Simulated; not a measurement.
# SiC (model cell, started as layered BN type): phonon inputs changed, part 2 of 2

Aim: a phonon run on SiC (model cell, started as layered BN type) at the usual settings, then tests of other inputs against it.

DFT PBEsol, scalar-relativistic, plane waves, PAW.

So far, highest frequency on the path or at a solved wavevector (cm⁻¹): step 3 (the dispersion) 973.

The structure was built from a prototype and need not be the compound's stable phase.

### Step 4. Test: another q mesh

The change under test: another q mesh. The response couples k to k + q. Against the base run the input also has a cap on SCF iterations.

File input.yaml:

```yaml
crystal:
  lattice:
    - [3.1677838643, 0.0, 0.0]
    - [-1.5838919322, 2.7433813001, 0.0]
    - [0.0, 0.0, 4.6859849543]
  atoms:
    - { symbol: Si, position: [0.3333333333, 0.6666666667, 0.25] }
    - { symbol: Si, position: [0.6666666667, 0.3333333333, 0.75] }
    - { symbol: C, position: [0.6666666667, 0.3333333333, 0.25] }
    - { symbol: C, position: [0.3333333333, 0.6666666667, 0.75] }
kpoints:
  mp_grid: { grid: [15, 15, 8] }
hamiltonian:
  xc: pbesol
scf:
  occupations: { method: methfessel_paxton, width: 0.15 }
  max_iter: 50
output:
  eigenvalues: true
phonons:
  method: dfpt
  qmesh: [5, 5, 3]
  temperatures: { t_max: 1000, t_step: 50 }
  qpath:
    path:
      - [[0.0, 0.0, 0.0], [0.5, 0.0, 0.0], [0.33333333, 0.33333333, 0.0], [0.0, 0.0, 0.0], [0.0, 0.0, 0.5], [0.5, 0.0, 0.5], [0.33333333, 0.33333333, 0.5], [0.0, 0.0, 0.5]]
      - [[0.5, 0.0, 0.5], [0.5, 0.0, 0.0]]
      - [[0.33333333, 0.33333333, 0.5], [0.33333333, 0.33333333, 0.0]]
    npoints: 10
```

On the command line:

```sh
> dft run input.yaml --threads 4 --pin off --max-ram 7168MiB --backend cpu --events-out ev --progress --plain --runs-dir out
```

Numbers of over 12 decimals in the logs are rounded to 6 here.

The program printed:

```text
Warning: phonons: the dynamical matrix that this run interpolates holds no multipole term above the dipole-dipole one, and a site of this crystal is no centre of inversion, so its interpolated transverse optical and acoustic branches and sound speeds can stay off near Gamma, and the density of states and the thermodynamics with them. What a run solves at a wave vector of phonons.qpoints, Gamma apart, where the deck admits one, is free of this, and under fd what a larger phonons.supercell samples
Warning: the 15x15x8 k mesh does not hold 50 of the 75 requested q, among them q = (0, 0, 0.333333) of phonons.qmesh (the mesh's divisions times q: (0, 0, 2.666667)), which it misses, and the deck smears. If the converged state has partly filled bands (fractional occupations, or a band filled at one k or k + q and empty at another: a metal; a gapped crystal whose smearing reaches a band edge, as Fermi-Dirac does for a gap under about twenty widths; or one whose k mesh leaves the Fermi level beyond a band edge at some k + q) the run will refuse this, after the SCF or at the pair pass of the first q whose k + q partners show such bands. [rest of the remark cut]
Warning: the 15x15x8 k mesh does not hold 50 of the 75 requested q, among them q = (0, 0, 0.333333) of phonons.qmesh (the mesh's divisions times q: (0, 0, 2.666667)), which it misses. Where each spin channel of the converged state fills one whole number of bands, its own, at every k and k + q (a gapped crystal under scf.occupations.method: fixed, without spin polarisation, is such a state), the run solves such a q al [...]
zone centre: on kpoints.mp_grid the ground state, and the responses unless they are solved on pairs of k-points, stand on 320 of the mesh's 1800 k-points, reduced under 4 symmetry operations, with k and −k counted as one. Each operation leaves every solved displacement unchanged or reverses it
Engine: dft, x86_64-unknown-linux-gnu
Pseudopotentials: kind: paw
Pseudopotential: Si, paw, valence charge 4, recommended cutoff 420 eV (normal), Si.paw
Pseudopotential: C, paw, valence charge 4, recommended cutoff 420 eV (normal), C.paw
Functional definition: PBEsol
  exchange = pbesol_x
  correlation = pbesol_c
Crystal: 4 atoms, lattice volume = 40.723 Å³
Basis set: ecut = 420 eV (smoothed over ±3.0 %; plane waves to 437.0 eV, density to 1747.9 eV), 867 PW (Γ), exchange–correlation on 48×48×64 points (8 copies of the dense FFT grid, shifted against one another)
Bands: 12, of which v1, the nominal top of the filled ones, is band 8 counted from 1 (7 counted from 0)
Symmetry: 24 space group operations
k-points: 320 of 1800 (irreducible under 4 space group operations, time reversal used)
Non-local potential: Si, projectors of the file, l = 0: 2, l = 1: 2, l = 2: 2
[...]
SCF 1 converged in 8 iterations: F = -1735.635402 eV  dr2 = 1.69e-13
[...]
k-points: 135 of 1800
[...]
eigensolver tolerance schedule: the retry pair's looser diagonalisation over-reported the residual by 442443.40 of it (diagonalisation noise at an unbounded share of the residual, at the tolerance the schedule requests for it); recorded, not acted on — ethr = c·dr2/N_el stays at c = 1.0e-1
[...]
SCF 2 converged in 3 iterations: F = -1735.635402 eV  dr2 = 1.71e-12
phonons: the bands overlap, so this run is a metal and interpolates without the dipole-dipole term. If the crystal is really an insulator or semiconductor, its LO-TO splitting is missing
DFPT response loops at Γ: preconditioner auto → Kerker (q_TF=auto, 2.335 Å⁻¹) (partly filled bands, converged f_vac=0.000); β = 1.00, the filter's whole step (`scf.mixing.beta` (0.50) is not read by the response loops under this deck's `scf.mixing.preconditioner`; to damp them name `kerker` or `kerker_dos`, under which they read `scf.mixing.beta`, and type it under 1.00, their step now; both keys bind the ground state too); Broyden in place of MSR1
Step failed. What follows is not a result of the run: it is the report of the last solve that finished, which converged after 8 SCF iterations.
Free energy (F): -1735.635402 eV
Harris-Foulkes:  -1735.635402 eV  (|F-HF|=9.09e-13)
Internal energy: -1735.635713 eV  (E = F + TS)
E sigma→0 (E₀):  -1735.635479 eV
Entropy (-TS):   0.000311 eV (0.078 meV/atom)
Fermi energy:    11.720166 eV
--- Per-component energies (eV) ---
  E_band       = 60.879764
  E_kinetic    = 271.678781
  E_local      = -202.955707  (includes V_loc(G=0)·N_el)
  E_nonlocal   = 102.999844
  E_hartree    = 62.999149
  E_xc         = -209.361363
  E_vxc        = -218.489725  (∫ρ·V_xc dr)
  E_paw        = -1188.362388  (= ΣΔE_a)
  E_vpaw       = -18.351755  (= ΣTr[D̂ρ^β])
  E_aug_tail   = 0.000023  (compensation charges beyond the density's cutoff)
  E_ewald      = -572.739373
  E_core_change = 0.105322  (= ΣΔE_core)
  E_smearing   = 0.000311  (= −TS)
  E_closure    = 0.000000  (closes the sum)
  Σ components = -1735.635402   (vs F -1735.635402, Δ=0.00e0)
--- Band table (eV; the first three rows and the last of 320) ---
  k-point 0: bands = [... 4 lower, 7.3275, 9.0087, 9.0087, 12.3538, 12.8073, 15.5120, 15.5120, 16.1630]
  k-point 1: bands = [... 4 lower, 7.3821, 8.9343, 8.9343, 11.7914, 12.9036, 15.5221, 15.5221, 16.5249]
  k-point 2: bands = [... 4 lower, 7.5411, 8.7269, 8.7269, 10.4918, 13.1942, 15.5963, 15.5963, 16.3771]
  k-point 319: bands = [... 4 lower, 5.0457, 5.0457, 9.3260, 9.3260, 14.3210, 14.3210, 16.2045, 16.2045]
End of that report.
Error: the 15x15x8 k mesh cannot serve 50 of the 75 requested q, among them q = (0, 0, 0.333333) of phonons.qmesh (the mesh's divisions times q: (0, 0, 2.666667)), which it misses, and this state has partly filled bands (fractional occupations, or a band filled at one k or k + q and empty at another: a metal; a gapped crystal whose smearing reaches a band edge, as Fermi-Dirac does for a gap under about twenty widths; or one whose k mesh leaves the Fermi level beyond a band edge at some k + q). For such a state the DFPT dynamical matrix is right only where every k + q is again a mesh point; [rest of the remark cut]
```

Run time: 2.1 s. Hardware: 4 threads of AMD EPYC 9R45 (Zen 5), shared host; peak memory 0.83 GiB.

The run ended with an error after its SCF cycle had converged; no result of it is taken.

The fault put into the input: a q mesh that the k mesh doesn't hold.

### Step 5. Test: a typed displacement of 0.002 Å

The change under test: a typed displacement of 0.002 Å. A short step drowns in force noise and a long one picks up anharmonic terms. Against the base run the input also has finite displacements, to which this key belongs, in place of linear response, in the unit cell.

input.yaml, the sections that differ from step 4:

```yaml
scf:
  occupations: { method: methfessel_paxton, width: 0.15 }
phonons:
  method: fd
  supercell: [1, 1, 1]
  amplitude: 0.002
# crystal, kpoints, hamiltonian, output: as in step 4
```

The program printed:

```text
[...]
Crystal: 4 atoms, lattice volume = 40.723 Å³
Basis set: ecut = 420 eV, 795 PW (Γ), exchange–correlation on 48×48×64 points (8 copies of the dense FFT grid, shifted against one another)
Bands: 12, of which v1, the nominal top of the filled ones, is band 8 counted from 1 (7 counted from 0)
Symmetry: 24 space group operations
k-points: 135 of 1800
[...]
SCF iter   1: F=—  HF=-1735.636621 eV  |F-HF|=—  |Δ(HF+E_count)|=         —  Δρ=3.92e-3  dr2=6.78e-3  ethr=1.77e-3  ⟨swp⟩=5.1  Hψ=10460  notcnv=0
[...]
SCF iter   7: F=-1735.635523 eV  HF=-1735.635523 eV  |F-HF|=7.96e-12  |Δ(HF+E_count)|=  3.79e-10  S|Δr|=    0.00e0  Δρ=1.72e-7  dr2=1.37e-11  ethr=1.00e-12  ⟨swp⟩=3.3  Hψ=7463  notcnv=0
SCF 1 converged in 7 iterations: F = -1735.635523 eV  dr2 = 1.37e-11
[...]
Symmetry: 2 space group operations
k-points: 565 of 1800 (time reversal used)
[...]
SCF iter   7: F=-1735.635470 eV  HF=-1735.635470 eV  |F-HF|=6.82e-13  |Δ(HF+E_count)|=  4.55e-13  S|Δr|=    0.00e0  Δρ=2.80e-8  dr2=2.25e-13  ethr=1.00e-12  ⟨swp⟩=5.5  Hψ=26920  notcnv=0
SCF 2 converged in 7 iterations: F = -1735.635470 eV  dr2 = 2.25e-13
[...]
Symmetry: 6 space group operations
k-points: 192 of 1800 (time reversal used)
[...]
SCF iter   7: F=-1735.635532 eV  HF=-1735.635532 eV  |F-HF|=1.14e-12  |Δ(HF+E_count)|=  3.41e-12  S|Δr|=    0.00e0  Δρ=5.78e-8  dr2=2.03e-12  ethr=1.00e-12  ⟨swp⟩=5.5  Hψ=9148  notcnv=0
SCF 3 converged in 7 iterations: F = -1735.635532 eV  dr2 = 2.03e-12
[...]
SCF iter   7: F=-1735.635469 eV  HF=-1735.635469 eV  |F-HF|=9.09e-13  |Δ(HF+E_count)|=  1.18e-11  S|Δr|=    0.00e0  Δρ=5.98e-8  dr2=1.10e-12  ethr=1.00e-12  ⟨swp⟩=4.7  Hψ=31153  notcnv=0
SCF 4 converged in 7 iterations: F = -1735.635469 eV  dr2 = 1.10e-12
[...]
SCF iter   7: F=-1735.635520 eV  HF=-1735.635520 eV  |F-HF|=2.27e-13  |Δ(HF+E_count)|=  4.32e-12  S|Δr|=    0.00e0  Δρ=5.53e-8  dr2=5.75e-13  ethr=1.00e-12  ⟨swp⟩=5.7  Hψ=9395  notcnv=0
SCF 5 converged in 7 iterations: F = -1735.635520 eV  dr2 = 5.75e-13
SCF converged after 7 iterations
[...]
Free energy (F): -1735.635523 eV
[...]
Internal energy: -1735.635834 eV  (E = F + TS)
E sigma→0 (E₀):  -1735.635601 eV
Entropy (-TS):   0.000311 eV (0.078 meV/atom)
Fermi energy:    11.720215 eV
[...]
--- Band table (eV; the first three rows and the last of 135) ---
  k-point 0: bands = [... 4 lower, 7.3276, 9.0085, 9.0085, 12.3537, 12.8073, 15.5120, 15.5120, 16.1630]
  k-point 1: bands = [... 4 lower, 7.3822, 8.9340, 8.9340, 11.7915, 12.9036, 15.5221, 15.5221, 16.5249]
  k-point 2: bands = [... 4 lower, 7.5412, 8.7271, 8.7271, 10.4918, 13.1942, 15.5963, 15.5963, 16.3771]
  k-point 134: bands = [... 4 lower, 3.7590, 3.7590, 9.9633, 9.9633, 14.0143, 14.0143, 17.0232, 17.0232]
--- Phonons: 4 displaced members + reference (amplitude 0.002 Å, Σ member SCF iterations 28) ---
  symmetry images taken by strict's conditions (phonons.symmetry_images: auto; settled by no image being taken that strict refuses)
  ASR residual: 2.499e-4 → 0.000e0 eV/Å²; symmetrization residual: 1.059e-4 eV/Å²
  largest component of a force at the reference: 1.5e-16 eV/Å
  ASR residual per site (eV/Å²): 1.41e-4 1.41e-4 2.50e-4 2.50e-4
[...]
```

Run time: 6.2 s. Hardware: 4 threads; peak memory 0.71 GiB; 21 s of CPU time.

This step gave:

| Property | Result |
| --- | --- |
| sum-rule residual before enforcement | 2.50e-4 eV/Å² |

Patterns of degenerate modes are one choice out of their space. The modes at Γ (shares of kinetic energy by element, %) (negative means imaginary):

| mode | frequency (cm⁻¹) | symmetry | Si % | C % |
| --- | --- | --- | --- | --- |
| 1 | -592.9 | A2u | 30 | 70 |
| 2 | -88.0 | B1g | 91 | 9 |
| 3 | 0.0 | acoustic | 70 | 30 |
| 4 | 0.0 | acoustic | 70 | 30 |
| 5 | 0.0 | acoustic | 70 | 30 |
| 6 | 212.4 | E2g | 74 | 26 |
| 7 | 212.4 | E2g | 74 | 26 |
| 8 | 586.0 | B1g | 9 | 91 |
| 9 | 916.0 | E1u | 30 | 70 |
| 10 | 916.0 | E1u | 30 | 70 |
| 11 | 925.1 | E2g | 26 | 74 |
| 12 | 925.1 | E2g | 26 | 74 |

With finite displacements and a typed displacement of 0.002 Å in place of linear response, the modes at Γ move by less than 0.1 cm⁻¹.

### Step 6. Test: coarser exchange-correlation grid

The change under test: coarser exchange-correlation grid. A coarse grid for exchange and correlation breaks translation symmetry slightly, which shows in the acoustic modes. Against the base run the input also has a 2×2×2 q mesh and a 16×16×8 k mesh.

input.yaml, the sections that differ from step 5:

```yaml
kpoints:
  mp_grid: { grid: [16, 16, 8] }
phonons:
  method: dfpt
  qmesh: [2, 2, 2]
  temperatures: { t_max: 1000, t_step: 50 }
  qpath:
    path:
      - [[0.0, 0.0, 0.0], [0.5, 0.0, 0.0], [0.33333333, 0.33333333, 0.0], [0.0, 0.0, 0.0], [0.0, 0.0, 0.5], [0.5, 0.0, 0.5], [0.33333333, 0.33333333, 0.5], [0.0, 0.0, 0.5]]
      - [[0.5, 0.0, 0.5], [0.5, 0.0, 0.0]]
      - [[0.33333333, 0.33333333, 0.5], [0.33333333, 0.33333333, 0.0]]
    npoints: 10
basis:
  xc_grid: 1
# crystal, hamiltonian, scf, output: as in step 5
```

The program printed:

```text
[...]
Crystal: 4 atoms, lattice volume = 40.723 Å³
Basis set: ecut = 420 eV, 795 PW (Γ)
Bands: 12, of which v1, the nominal top of the filled ones, is band 8 counted from 1 (7 counted from 0)
Symmetry: 24 space group operations
k-points: 150 of 2048
[...]
SCF iter   1: F=—  HF=-1735.636078 eV  |F-HF|=—  |Δ(HF+E_count)|=         —  Δρ=3.86e-3  dr2=6.47e-3  ethr=1.77e-3  ⟨swp⟩=5.2  Hψ=11656  notcnv=0
[...]
SCF iter   8: F=-1735.635086 eV  HF=-1735.635086 eV  |F-HF|=0.00e0  |Δ(HF+E_count)|=  9.09e-13  S|Δr|=    0.00e0  Δρ=2.23e-8  dr2=1.86e-13  ethr=1.00e-12  ⟨swp⟩=5.2  Hψ=7091  notcnv=0
SCF 1 converged in 8 iterations: F = -1735.635086 eV  dr2 = 1.86e-13
[...]
SCF iter   3: F=-1735.635086 eV  HF=-1735.635086 eV  |F-HF|=9.09e-13  |Δ(HF+E_count)|=  3.64e-12  S|Δr|=    0.00e0  Δρ=9.60e-8  dr2=1.75e-12  ethr=1.00e-12  ⟨swp⟩=1.0  Hψ=4200  notcnv=0
SCF 2 converged in 3 iterations: F = -1735.635086 eV  dr2 = 1.75e-12
[...]
SCF converged after 8 iterations
[...]
Free energy (F): -1735.635086 eV
[...]
Internal energy: -1735.635454 eV  (E = F + TS)
E sigma→0 (E₀):  -1735.635178 eV
Entropy (-TS):   0.000367 eV (0.092 meV/atom)
Fermi energy:    11.720495 eV
Step filling:    the computed levels leave a gap of 0.0315 eV = 0.2 smearing widths at the electron count; against every level under it full and every level over it empty, smearing changes F+E_penalty+E_count by +0.163 meV and its σ→0 estimate by +0.071 meV
[...]
--- Band table (eV; the first three rows and the last of 150) ---
  k-point 0: bands = [... 4 lower, 7.3284, 9.0095, 9.0095, 12.3559, 12.8080, 15.5116, 15.5116, 16.1640]
  k-point 1: bands = [... 4 lower, 7.3830, 8.9350, 8.9350, 11.7935, 12.9043, 15.5217, 15.5217, 16.5261]
  k-point 2: bands = [... 4 lower, 7.5420, 8.7281, 8.7281, 10.4935, 13.1949, 15.5959, 15.5959, 16.3775]
  k-point 149: bands = [... 4 lower, 3.8353, 3.8353, 9.9361, 9.9361, 14.0272, 14.0272, 16.9714, 16.9714]
[...]
ASR residual: 2.969e-4 → 0.000e0 eV/Å²; symmetrization residual: 5.471e-6 eV/Å²
  ASR residual per site (eV/Å²): 2.97e-4 2.97e-4 2.24e-4 2.24e-4
[...]
--- Phonons (arbitrary-q DFPT): 4 irreducible q on the 2×2×2 mesh ---
[...]
interpolated dispersion: 93 rows × 12 modes
[...]
```

Run time: 26 s. Hardware: 4 threads; peak memory 0.87 GiB; 94 s of CPU time.

This step gave:

```
sum-rule residual before enforcement                    : 2.97e-4 eV/Å²
lowest frequency on the path                            : -593.6 cm⁻¹
highest frequency on the path or at a solved wavevector : 940.9 cm⁻¹
highest optical mode at the zone centre (no LO-TO term) : 924.9 cm⁻¹
lowest optical zone-centre mode                         : -593.6 cm⁻¹
lowest mode on the q mesh (acoustic modes at Γ apart)   : -593.6 cm⁻¹
```

Frequencies (cm⁻¹) solved at each irreducible wavevector; negative means imaginary. Frequencies by wavevector, by row:

| q in reciprocal lattice units | star | mode 1 | mode 2 | mode 3 | mode 4 | mode 10 | mode 11 | mode 12 |
| --- | --- | --- | --- | --- | --- | --- | --- | --- |
| 0 0 0 | 1 | -593.6 | -89.3 | 0 | 0 | 916 | 924.9 | 924.9 |
| 0 0 -0.5 | 1 | 148 | 148 | 177.5 | 177.5 | 920.4 | 920.4 | 920.4 |
| 0 -0.5 0 | 3 | -422.4 | -327.7 | 233.2 | 336.6 | 883.6 | 911.1 | 915.5 |
| 0 -0.5 -0.5 | 3 | 96.2 | 96.2 | 236.6 | 236.6 | 888 | 900 | 900 |

Patterns of degenerate modes are one choice out of their space. The modes at Γ (shares of kinetic energy by element, %) (negative means imaginary):

| mode | frequency (cm⁻¹) | symmetry | Si % | C % |
| --- | --- | --- | --- | --- |
| 1 | -593.6 | A2u | 30 | 70 |
| 2 | -89.3 | B1g | 91 | 9 |
| 3 | 0.0 | acoustic | 70 | 30 |
| 4 | 0.0 | acoustic | 70 | 30 |
| 5 | 0.0 | acoustic | 70 | 30 |
| 6 | 212.1 | E2g | 74 | 26 |
| 7 | 212.1 | E2g | 74 | 26 |
| 8 | 586.0 | B1g | 9 | 91 |
| 9 | 916.0 | E1u | 30 | 70 |
| 10 | 916.0 | E1u | 30 | 70 |
| 11 | 924.9 | E2g | 26 | 74 |
| 12 | 924.9 | E2g | 26 | 74 |

With coarser exchange-correlation grid the modes at Γ move by up to 1.3 cm⁻¹.

### Step 7. Results

```
highest optical mode at the zone centre (no LO-TO term), base                              : 925 cm⁻¹
lowest optical zone-centre mode, base                                                      : -593 cm⁻¹
highest optical mode at the zone centre (no LO-TO term), a typed displacement of 0.002 Å   : 925 cm⁻¹
lowest optical zone-centre mode, a typed displacement of 0.002 Å                           : -593 cm⁻¹
highest optical mode at the zone centre (no LO-TO term), coarser exchange-correlation grid : 925 cm⁻¹
lowest optical zone-centre mode, coarser exchange-correlation grid                         : -594 cm⁻¹
```

In words: Of the tests that ran, the largest move (1.3 cm⁻¹) comes with coarser exchange-correlation grid. With another q mesh the run ended with an error: a q mesh that the k mesh doesn't hold. With finite displacements and a typed displacement of 0.002 Å in place of linear response, the modes at Γ move by less than 0.1 cm⁻¹. With coarser exchange-correlation grid the modes at Γ move by up to 1.3 cm⁻¹. The base run itself has imaginary modes: it ran to its end, but the structure is not a minimum. With no gap, or one that is small against the smearing, the frequencies hang on the k mesh and the smearing, most of all near Kohn anomalies. A phonon run warned that its eigensolver left some bands unconverged in a pass. The starting cell was built on a prototype and not taken from a measurement, so the phase need not exist. These are harmonic frequencies at zero temperature: anharmonic shifts, linewidths and thermal expansion are left out.

[Logs are printed without paths, hosts, clocks, repeated set-up lines and the standing remarks that a program may print on its own settings, such as how far it seeks lower states.]

[Hosts, paths, dates, database ids (printed as entryN), source tags and the programs' standing remarks are cut or masked in the printed files.]
